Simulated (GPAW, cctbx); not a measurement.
## How far are the atoms of TiRh from free atoms?

Aim: compute the bonding part of the density of TiRh, find which reflections carry it, and see how it biases an ordinary refinement.

The structure was built from the caesium chloride structure type, with a starting volume within about 10 % of a database entry's, and then relaxed; it need not be the stable form. All numbers below are calculated.

## Step 1: Relax the structure

The density hangs on the geometry, so cell and atoms are relaxed first, with the symmetry held. The cutoff is set higher than for the density because stress converges slowly with plane waves.

Settings: GPAW 26.7.0, PBE, 570 eV, 6×6×6 k-points, Fermi–Dirac width 0.1 eV, BFGS to 0.03 eV/Å.

```text
cell
1.0
     3.030434821    0.000000000    0.000000000
     0.000000000    3.030434821    0.000000000
     0.000000000    0.000000000    3.030434821
Ti Rh
1 1
Direct
0.000000000 0.000000000 0.000000000
0.500000000 0.500000000 0.500000000
```

```console
$ OMP_NUM_THREADS=1 mpirun -n 4 gpaw python run.py > gpaw.log
```

```text
BFGS:    0      -15.315730        1.630262
BFGS:    1      -15.407394        0.909182
BFGS:    2      -15.454439        0.080191
BFGS:    3      -15.455309        0.004293
cell  3.1157 3.1157 3.1157  90.00 90.00 90.00
volume 30.246 A^3, largest force 0.000 eV/A, largest stress 0.05 GPa
```

After 3 steps the volume has changed by +8.7 % and the energy by -0.140 eV; the largest stress left is 0.05 GPa. It took 12 s on 4 cores of Arm Neoverse V2 (shared host), peak memory 0.72 GiB.

Relaxed structure: Pm-3m (no. 221), a = 3.1157 Å, b = 3.1157 Å, c = 3.1157 Å, α = 90.00°, β = 90.00°, γ = 90.00°.

```
atom  mult.    x    y    z
 Rh1      1  1/2  1/2  1/2
 Ti1      1    0    0    0
```

## Step 2: Density and charge transfer

X-rays see the whole electron density, so the PAW density is rebuilt with its core regions. Subtracting spherical free atoms from the same code cancels the cores and leaves the deformation density Δρ, the part due to bonding.

Settings: PBE, 450 eV, 8×8×8 k-points, Fermi–Dirac width 0.1 eV; primitive cell of 2 atoms.

```console
$ OMP_NUM_THREADS=1 mpirun -n 4 gpaw python run.py > gpaw.log
```

```text
|iter:   1|       0s |  -16.570441 | +0.08 |       |
|iter:   2|       0s |  -16.154306 | -1.95 | -1.08 |
|iter:   3|       1s |  -15.592061 | -1.62 | -1.16 |
...
|iter:   8|       2s |  -15.390208c| -5.53 | -3.51 |
|iter:   9|       2s |  -15.390200c| -7.26 | -4.25c|
|iter:  10|       2s |  -15.390187c| -7.83c| -4.48c|
```

```text
grid (32, 32, 32)  electrons 67.000  moved by bonding 0.477 e
deformation density beyond 0.5 A of the nuclei: max 0.040, min -0.255 e/A^3
atom        x       y       z   Voronoi charge  moment
Rh1    0.5000  0.5000  0.5000     -0.029       0.00
Ti2    0.0000  0.0000  0.0000      0.029       0.00
mean inner potential of superposed free atoms 27.586 V
total magnetic moment 0.000 muB
```

Deformation density in a plane through the shortest contact of the Rh atom at the origin, in 0.01 e/Å³ (clipped at ±99); x from -1.6 to 4.3 Å, y from 2.4 down to -2.4 Å:

```text
  .  -7   1   3   0  -1   .   .  -2   1   4   0  -6   .   .  -4
-21 -10   1   3   0  -4   1 -10  -6   0   3   0  -5  -6 -21  -6
 -3  -1   3   4   2   1   0  -3  -2   1   3   3   2   0  -3   1
  3   4   4   3   3   4   3   2   1   0   0   1   3   3   3   4
  3   4   0  -7  -4   0   2   3   1  -2  -6  -3  -1   1   3   3
  1   3  -3 -22   .  -9  -2   3   2  -4 -12   .  -2  -2   2   3
  2   4  -1   .   .   .  -2   3   2  -2   .   .   .  -2   3   3
  1   3  -2  -9   . -24  -5   3   2  -3  -2   . -10  -3   2   3
  1   3   2   0  -3  -8  -1   3   3   0  -1  -4  -6  -2   2   3
  1   2   3   4   3   2   3   4   3   3   3   1   0   0   1   2
 -2  -3  -1   1   2   4   3   0  -3   0   2   3   2   0  -2  -3
 -5 -11   0  -3  -1   3   2  -8 -22  -5  -4   1   3   0  -8 -10
 -3   .   .   0  -1   3   2  -5   .   .  -7   0   4   0  -2   .
```

Atoms in or within 0.15 Å of the plane: Rh (0.0, 0.0), Ti (2.7, 0.0) Å. Dots mark points within about 0.45 Å of a nucleus; large values next to them are atomic features.

Hardly any net charge crosses the Voronoi midplanes, which need not mean no transfer: free-atom tails already reach into the neighbours' cells. Along the shortest contact from the Rh atom at the map's origin, Rh–Ti at 2.70 Å, Δρ is +0.04 e/Å³ at the midpoint: little piles up between the atoms, as is usual in a metallic crystal, which this run finds. At the midpoints of other shortest contacts it is +0.04 (Rh–Rh, 3.12 Å) and 0.00 (Ti–Ti, 3.12 Å) e/Å³. Point values carry grid noise of about 0.01 e/Å³. The run needed 10 iterations, 5.8 s.

## Step 3: Structure factors

The Fourier components of Δρ, added to those of the free atoms, give the static X-ray structure factors; the Mott–Bethe relation turns them into the Fourier components V of the potential that fast electrons feel.

```text
static structure factors of the conventional cell: F in electrons, V (Mott-Bethe) in volts
   h  k  l      d  |F| table  |F| free   |F| DFT   change   |V| free  |V| DFT  change %
   0  1  0  3.1157    21.112    21.092    21.067   -0.026     2.806    2.844      1.4
   0  1  1  2.2031    49.779    49.680    49.378   -0.302    12.740   12.962      1.7
   1  1  1  1.7989    17.997    18.003    17.921   -0.082     2.451    2.491      1.6
   0  2  0  1.5579    42.336    42.332    42.184   -0.148     9.072    9.127      0.6
   0  2  1  1.3934    16.251    16.269    16.258   -0.011     1.980    1.984      0.2
   1  2  1  1.2720    37.620    37.674    37.718    0.044     7.190    7.180     -0.2
   0  2  2  1.1016    34.360    34.439    34.493    0.054     5.988    5.978     -0.2
   1  2  2  1.0386    14.267    14.289    14.323    0.034     1.424    1.418     -0.4
   0  3  0  1.0386    14.267    14.289    14.290    0.001     1.424    1.424     -0.0
   0  3  1  0.9853    31.997    32.070    32.047   -0.023     5.139    5.142      0.1
   1  3  1  0.9394    13.604    13.615    13.631    0.016     1.255    1.253     -0.2
```

The largest X-ray change is -0.30 e on 011, 0.6 % of |F|. For electrons V goes as (Z − F)/g², so a change of F counts against Z − F, which is small at low angle and wherever the atoms' terms cancel: |V| of 011 moves by +1.7 % (12.74 to 12.96 V) against -0.6 % in |F|. The last three rows change by 0.02 e or less, against 0.30 e at the top: the effect is concentrated at low angle. The tabulated Hartree–Fock atoms differ from the free DFT atoms by up to 0.10 e, so the choice of reference atom matters too.

## Step 4: Which functional?

The same geometry is run with other functionals, to see whether the bonding signal is larger than the spread between approximations. Free atoms are LDA for LDA and PBE otherwise; meta-GGAs and hybrids keep PBE cores. Any other changed setting is in the row's label.

```
                    run  ΔF 011 (e)  ΔF 020 (e)  ΔF 111 (e)  q(Rh) (e)  moved (e)   time
                    PBE      -0.302      -0.148      -0.082     -0.029      0.477  5.8 s
                    LDA      -0.294      -0.157      -0.084     -0.033      0.458  5.5 s
                   RPBE      -0.297      -0.141      -0.081     -0.036      0.476  5.8 s
                 r2SCAN      -0.319      -0.151      -0.075     -0.071      0.503   10 s
             PBE 300 eV      -0.312      -0.150      -0.079     -0.028      0.507    5 s
             PBE 650 eV      -0.302      -0.148      -0.081     -0.029      0.482  7.9 s
              PBE 3×3×3      -0.301      -0.141      -0.086     -0.030      0.473  4.5 s
PBE width 1.2 (unsound)      -0.207      -0.090      -0.104     +0.066      0.347  5.9 s
```

At the base's settings ΔF(011) spans -0.319 to -0.294 e, a spread of 8 % of the PBE value; over the three listed reflections the spread is at most 11 %, so sign and size hold across the functionals. The run marked unsound (smearing far too wide) misses ΔF(011) by 0.095 e. Times are from shared hosts.

## Step 5: Refining ordinary atoms against data with bonding

Routine crystallography fits spherical atoms. To see the bias, intensities are simulated from tabulated atoms plus the DFT change ΔF, so that bonding alone can misfit (1020 reflections of the full sphere, merged to the counts below, to 0.5 Å, 1.5 % proportional noise plus counting noise, assumed isotropic U as listed, Δρ smeared by the mean U) and refined with cctbx over different ranges.

```
                    range  data      R1  GooF  U Rh1 (true 0.0083)  U Ti1 (true 0.0107)  largest shift (Å)  Δρ max, min (e/Å³)
                 all data    44  0.0022  1.00               0.0083               0.0107             0.0000         0.08, -0.16
 low resolution, d > 0.84    13  0.0021  0.99               0.0079               0.0102             0.0000         0.08, -0.06
     high order, d < 0.75    27  0.0018  0.83               0.0083               0.0107             0.0000         0.07, -0.06
occupancies free, d > 0.7    20  0.0021  1.03               0.0082               0.0108             0.0000         0.07, -0.12
```

With all data GooF is 1.00, so at this noise the bonding hardly shows; the top residual peak, near noise level, lies 1.68 Å from Ti and 1.68 Å from Ti, between them. U of Rh1 is off by -5 % at low resolution and by +0 % from high-order data, where mostly the cores scatter (GooF 0.83). Symmetry fixes every coordinate, so the shifts are zero by construction. With Rh1 held at 1 and the scale free, the other occupancies refine to Ti1 1.004(0.003), within three s.u. of full.

## Step 6: Answer

Bonding moves 0.48 e in the primitive cell of TiRh and changes the structure factors of the conventional cell in the table above by at most 0.30 e (011, 0.6 %). The shortest bond, Rh–Ti, has Δρ = +0.04 e/Å³ at its midpoint, with no localised bond charge. At the base's settings ΔF(011) spans -0.319 to -0.294 e, a spread of 8 % of the PBE value; over the three listed reflections the spread is at most 11 %, so sign and size hold across the functionals. With all data GooF is 1.00, so at this noise the bonding hardly shows. Limits: static density, frozen cores, no spin–orbit coupling.

[Outputs are excerpts: Python notices, other lines and further rows are left out; steps that failed or that the build refused (PBEsol, TPSS) are not shown.]

[Logs are printed without paths, hosts, clocks, repeated set-up lines and the standing remarks that a program may print on its own settings, such as how far it seeks lower states.]
